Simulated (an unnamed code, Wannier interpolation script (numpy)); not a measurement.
# 2H PdTe2 monolayer: intrinsic spin Hall effect

Aim: the intrinsic spin Hall conductivity of 2H PdTe2 monolayer and its change with filling.

Calculated with the unnamed code; PBE, plane waves, spinors with spin–orbit coupling; Wannier interpolation.

This is a report of a sequence of runs, with most program output left out.

## (1) The starting structure

The cell holds 3 atoms: 1 Pd and 2 Te. Cell: a = 3.529 Å, b = 3.529 Å, c = 16.590 Å, α = 90.0°, β = 90.0°, γ = 120.0°. own sheet built from covalent radii, 13 A of vacuum; start for a relaxation. Vacuum lies along c.

Coordinates:

```cif
data_structure
_symmetry_space_group_name_H-M 'P 1'
_symmetry_Int_Tables_number 1
_cell_length_a 3.5290
_cell_length_b 3.5290
_cell_length_c 16.5900
_cell_angle_alpha 90.000
_cell_angle_beta 90.000
_cell_angle_gamma 120.000
_cell_volume 178.93
loop_
_atom_site_label
_atom_site_type_symbol
_atom_site_fract_x
_atom_site_fract_y
_atom_site_fract_z
_atom_site_occupancy
Pd1 Pd 0.00000 0.00000 0.50000 1
Te2 Te 0.33333 0.66667 0.60813 1
Te3 Te 0.33333 0.66667 0.39187 1
```

 

## (2) Coarse relaxation

The built sheet is only a guess, so atoms and in-plane cell are relaxed first, cheaply: no spin–orbit coupling and a coarse mesh. The height of the cell is held.

Contents of input.yaml:

```yaml
crystal:
  lattice:
    - [3.52898, 0.0, 0.0]
    - [-1.76449, 3.056186, 0.0]
    - [0.0, 0.0, 16.59]
  atoms:
    - { symbol: Pd, position: [0.0, 0.0, 0.5] }
    - { symbol: Te, position: [0.33333333, 0.66666667, 0.60812708] }
    - { symbol: Te, position: [0.33333333, 0.66666667, 0.39187292] }
kpoints:
  mp_grid: { grid: [6, 6, 1] }
scf:
  occupations: { method: fermi_dirac, width: 0.05 }
  max_iter: 100
hamiltonian:
  xc: pbe
relax:
  adjacent_minimum: "off"
  f_tol: 0.05
  max_steps: 40
  cell: { fix: [c, alpha, beta] }
```

Started as:

```bash
> dft run input.yaml --threads 4 --pin off --max-ram 10240MiB --backend cpu --events-out ev --progress --plain --runs-dir out
```

Elapsed: 5.8 s, on 4 threads of AMD EPYC 9R45 (Zen 5), shared host; peak memory 0.6 GiB; 17 s of CPU time.

Step by step:

```
step  energy less that of the first step (eV)  largest force component (eV/Å)  pressure (GPa)  volume (Å³)
   1                                   0.0000                          0.2870            1.40       178.93
   2                                  -0.0396                          0.6135           -0.84       191.48
   3                                  -0.1496                          0.6114           -0.82       203.46
   4                                  -0.2314                          0.2252            0.49       218.36
   5                                  -0.2296                          0.2389           -0.53       227.10
   6                                  -0.2370                          0.0056           -0.02       222.50
  7*                                  -0.2515                          0.0069            0.12       222.50
   8                                  -0.2659                          0.1162            0.00       231.05
   9                                  -0.2593                          0.3453            0.14       244.17
  10                                  -0.2725                          0.0862           -0.02       235.20
  11                                  -0.2679                          0.1920            0.05       242.39
  12                                  -0.2742                          0.0057            0.01       238.00
 13*                                  -0.2752                          0.0056            0.01       238.00
```

Relaxation steps marked * repeat the geometry before them on a plane-wave basis chosen anew for their cell, so energy and pressure can jump there. Relaxation steps 5, 9, 11 were tried and not accepted.

Forces are held to the 12 operations that the run works with; a distortion that breaks them can't arise in this run.

```
cell as run  before  after   change
      a (Å)   3.529  4.070  +15.3 %
      b (Å)   3.529  4.070  +15.3 %
```

The atoms that moved most (Å, along periodic axes as changes of fractional coordinates times the final cell, across vacuum about the mean position):

```
atom     dx     dy      dz  length
 Te3  0.000  0.000   0.373   0.373
 Te2  0.000  0.000  -0.373   0.373
```

Final coordinates:

```cif
data_structure
_symmetry_space_group_name_H-M 'P 1'
_symmetry_Int_Tables_number 1
_cell_length_a 4.0701
_cell_length_b 4.0701
_cell_length_c 16.5900
_cell_angle_alpha 90.000
_cell_angle_beta 90.000
_cell_angle_gamma 120.000
_cell_volume 238.00
loop_
_atom_site_label
_atom_site_type_symbol
_atom_site_fract_x
_atom_site_fract_y
_atom_site_fract_z
_atom_site_occupancy
Pd1 Pd 0.00000 0.00000 0.50000 1
Te2 Te 0.33333 0.66667 0.58567 1
Te3 Te 0.33333 0.66667 0.41433 1
```

## (3) Relaxation

A finer mesh and a tighter force limit carry the relaxation on; a new start also renews the basis for the changed cell.

Contents of input.yaml:

```yaml
crystal:
  lattice:
    - [4.0700546071, 0.0, 0.0]
    - [-2.0350273036, 3.5247706846, 0.0]
    - [0.0, 0.0, 16.59]
  atoms:
    - { symbol: Pd, position: [0.0, 0.0, 0.5] }
    - { symbol: Te, position: [0.3333333333, 0.6666666667, 0.5856679133] }
    - { symbol: Te, position: [0.3333333333, 0.6666666667, 0.4143320867] }
kpoints:
  mp_grid: { grid: [7, 7, 1] }
scf:
  occupations: { method: fermi_dirac, width: 0.05 }
  max_iter: 100
hamiltonian:
  xc: pbe
relax:
  adjacent_minimum: "off"
  f_tol: 0.01
  max_steps: 60
  cell: { fix: [c, alpha, beta] }
```

Elapsed: 3.4 s, on 4 threads; peak memory 0.61 GiB; 11 s of CPU time.

Relaxation path:

```
step  energy less that of the first step (eV)  largest force component (eV/Å)  pressure (GPa)  volume (Å³)
   1                                   0.0000                          0.0710            0.00       238.00
   2                                  -0.0015                          0.0638           -0.20       236.51
   3                                  -0.0031                          0.0393           -0.15       234.96
   4                                  -0.0092                          0.0711            0.21       221.43
   5                                  -0.0085                          0.0230           -0.02       227.97
   6                                  -0.0104                          0.0282           -0.04       223.55
   7                                  -0.0105                          0.0057            0.00       224.15
  8*                                  -0.0093                          0.0058            0.01       224.15
```

Relaxation steps marked * repeat the geometry before them on a plane-wave basis chosen anew for their cell, so energy and pressure can jump there. Relaxation step 5 was tried and not accepted.

Forces are held to the 12 operations that the run works with; a distortion that breaks them can't arise in this run.

```
cell as run  before  after  change
      a (Å)   4.070  3.950  -3.0 %
      b (Å)   4.070  3.950  -3.0 %
```

The atoms that moved most (Å, along periodic axes as changes of fractional coordinates times the final cell, across vacuum about the mean position):

```
atom     dx     dy      dz  length
 Te3  0.000  0.000  -0.076   0.076
 Te2  0.000  0.000   0.076   0.076
```

The relaxed structure:

```xyz
3
Lattice="3.9499 0.0000 0.0000 -1.9749 3.4207 0.0000 0.0000 0.0000 16.5900" Properties=species:S:1:pos:R:3
Pd    0.0000    0.0000    8.2950
Te    0.0000    2.2805    9.7926
Te    0.0000    2.2805    6.7974
```

## (4) Self-consistent run

A spin Hall current needs spin–orbit coupling here, so the states are spinors from the start. The run fixes the density and the energy scale for the windows of the Wannier step. A path through the zone is solved too, as a test for the model.

Contents of input.yaml:

```yaml
crystal:
  lattice:
    - [3.9498902396, 0.0, 0.0]
    - [-1.9749451198, 3.4207052896, 0.0]
    - [0.0, 0.0, 16.59]
  atoms:
    - { symbol: Pd, position: [0.0, 0.0, 0.5] }
    - { symbol: Te, position: [0.3333333333, 0.6666666667, 0.5902702494] }
    - { symbol: Te, position: [0.3333333333, 0.6666666667, 0.4097297506] }
kpoints:
  mp_grid: { grid: [6, 6, 1] }
  band_path:
    path:
      - [0.0, 0.0, 0.0]
      - [0.5, 0.0, 0.0]
      - [0.3333333333, 0.3333333333, 0.0]
      - [0.0, 0.0, 0.0]
    npoints: 15
scf:
  occupations: { method: fermi_dirac, width: 0.05 }
  n_extra_bands: 8
  max_iter: 120
hamiltonian:
  xc: pbe
magnetization:
  noncollinear: true
  spin_orbit: true
output:
  write_bands: true
  eigenvalues: true
checkpoint:
  write: ck
```

The job ended after 7.9 s (4 threads; peak memory 1.3 GiB; 30 s of CPU time).

Read from the output:

```yaml
fermi_energy: 1.560 eV
```

The run, held to time reversal, converged; its Fermi energy lies at 1.56 eV on this program's zero.

## (5) Topological invariants

The run restarts from the converged density, follows the filled states over planes of the zone, and reads parities where the symmetry of the state allows it.

input.yaml, the sections that differ from step 4:

```yaml
kpoints:
  mp_grid: { grid: [6, 6, 1] }
checkpoint:
  read: ck
output:
  topological_invariants: true
# crystal, scf, hamiltonian, magnetization: as in step 4
```

Elapsed: 9.2 s, on 4 threads; peak memory 1.5 GiB.

Planes of the zone:

```
normal   place  result
    b3  centre   ν = 1
```

The Z₂ index is 1: the filled bands are those of a quantum spin Hall system, with protected edge states across the direct gap. But these bands overlap the next ones in energy by 0.83 eV, so the system conducts: the index belongs to the lowest 50 bands, and no quantised response follows.

## (6) Overlaps and projections

Hall sums need up to millions of k-points, far too many to solve directly. Wannier functions carry the Hamiltonian from a coarse mesh to any point. States in the frozen window are kept exactly on the mesh, and the wide outer window gives the s and p orbitals states to project on.

Trial orbitals: Pd 5s, Pd 4d, Te 5s and Te 5p (28 spinor functions). The windows are counted from the Fermi energy of the run before: outer to 10.0 eV above it, frozen to 2.7 eV.

Changes to input.yaml since step 5:

```diff
@@ -23,2 +23,10 @@
 output:
-  topological_invariants: true
+  wannier:
+    kmesh: [4, 4, 1]
+    projections:
+      - { species: Pd, l: s, shell: 5 }
+      - { species: Pd, l: d, shell: 4 }
+      - { species: Te, l: s, shell: 5 }
+      - { species: Te, l: p, shell: 5 }
+    seedname: w
+    disentanglement: { window: [-11.74, 11.56], frozen_window: [-11.74, 4.23] }
```

Elapsed: 11 s, on 4 threads; peak memory 1.4 GiB.

The run warns that some states missed the solver's threshold; the test on the path below shows whether that reached the model.

The run wrote the overlaps, projections and energies for the next step.

## (7) Berry-phase sums

The spin Berry curvature peaks sharply where spin–orbit coupling splits states near the Fermi energy, so the sum is repeated on finer meshes, and a temperature smooths the occupation step.

A script picks the subspace from the projections, lowers the spread by a short descent, and takes spin and orbital operators from the orthonormalised projections. Pairs of states closer than 0.02 eV are damped in the spin and orbital sums (the key broadening serves the optics alone). Meshes are rounded to multiples of the Wannier mesh, and the results are averaged over the point group, which imposes its zeros and equalities. The tops of the windows are set anew from the energies on the Wannier mesh. The cell holds 16.6 Å along the normal, vacuum included. Logs give S/cm of that cell; tables and results give the sheet's conductance, and components with a current or field along the normal have no meaning.

Contents of berry.in:

```
seed = w
model = projections
fermi_energy = 1.56012
temperature = 100
threads = 4
electrons = 22
meshes = 48 48 1  104 104 1  152 152 1
reduce_mesh = true
outer_window = -11.74 11.21
frozen_window = -11.74 4.48
subspace_iterations = 15
spread_steps = 150
start = atomic
broadening = 0.05
plane = -0.5 -0.5 -0.0  1 0 0  0 1 0
plane_points = 61
node_window = 0.2
node_mesh = 14
bands_file = bands.tsv
path = 0 0 0  0.5 -0 0  0.33333333 0.33333333 0  0 0 0
check_window = 1.5
```

Started as:

```bash
> python berry.py berry.in
```

It took 3.5 s on 4 threads; peak memory 0.13 GiB; 6.9 s of CPU time.

Counting electrons on the dense mesh moves the Fermi energy by +50 meV from the typed one; the mesh and smearing of the self-consistent run and the miss of the model all enter. All sums of the script use the moved value.

The model follows the run's bands within 1.5 eV of the Fermi energy to 25 meV r.m.s. and 90 meV at worst, inside the 50 and 400 meV that were set as limits.

Wannier model against the run's bands. Electronic bands along the path, in eV, zero at the Fermi level of the self-consistent run; # counts the bands kept:

```
          point    #15    #16    #17    #18    #19    #20   #21   #22
              Γ   0.51   0.51   0.53   0.53   0.86   0.86  1.23  1.23
0.47 of the way  -1.10  -1.10  -0.45  -0.45   0.19   0.19  0.97  0.97
              M  -2.26  -2.26  -1.65  -1.65   1.01   1.01  1.19  1.19
0.47 of the way  -2.49  -2.40  -1.72  -1.56   0.34   0.43  1.22  1.26
              K  -2.94  -2.86  -1.71  -1.45  -0.28  -0.13  1.29  1.34
0.47 of the way  -1.54  -1.43  -1.24  -1.19   0.11   0.24  0.88  0.89
              Γ   0.51   0.51   0.53   0.53   0.86   0.86  1.23  1.23
```

The same for DFT:

```
point    #15    #16    #17    #18    #19    #20   #21   #22
    Γ   0.51   0.51   0.53   0.53   0.86   0.86  1.23  1.23
    M  -2.26  -2.26  -1.65  -1.65   1.01   1.01  1.19  1.19
    K  -2.94  -2.76  -1.72  -1.46  -0.30  -0.15  1.32  1.37
    Γ   0.51   0.51   0.53   0.53   0.86   0.86  1.23  1.23
```

On the meshes from coarse to fine the spin Hall component z:xy at 100 K reads 1.151, 1.180 and 1.179 (hbar/e) e²/h. The last step changes it by under 1 %, so at the Fermi energy the sum has settled for this model.

(Part 1 of 2 ends here.)

[Logs and program files are shortened in this print: banners, set-up blocks, solver, clock and traceback lines can be left out without a mark of their own.]

[Logs are printed without paths, hosts, clocks, repeated set-up lines and the standing remarks that a program may print on its own settings, such as how far it seeks lower states.]

[Hosts, paths, dates, database ids (printed as entryN), source tags and the programs' standing remarks are cut or masked in the printed files.]

[Where a cell is said to come from a database of computed structures, the database is the Materials Project.]

[Lattice constants of own cells that a recipe calls measured were typed without a cited source.]
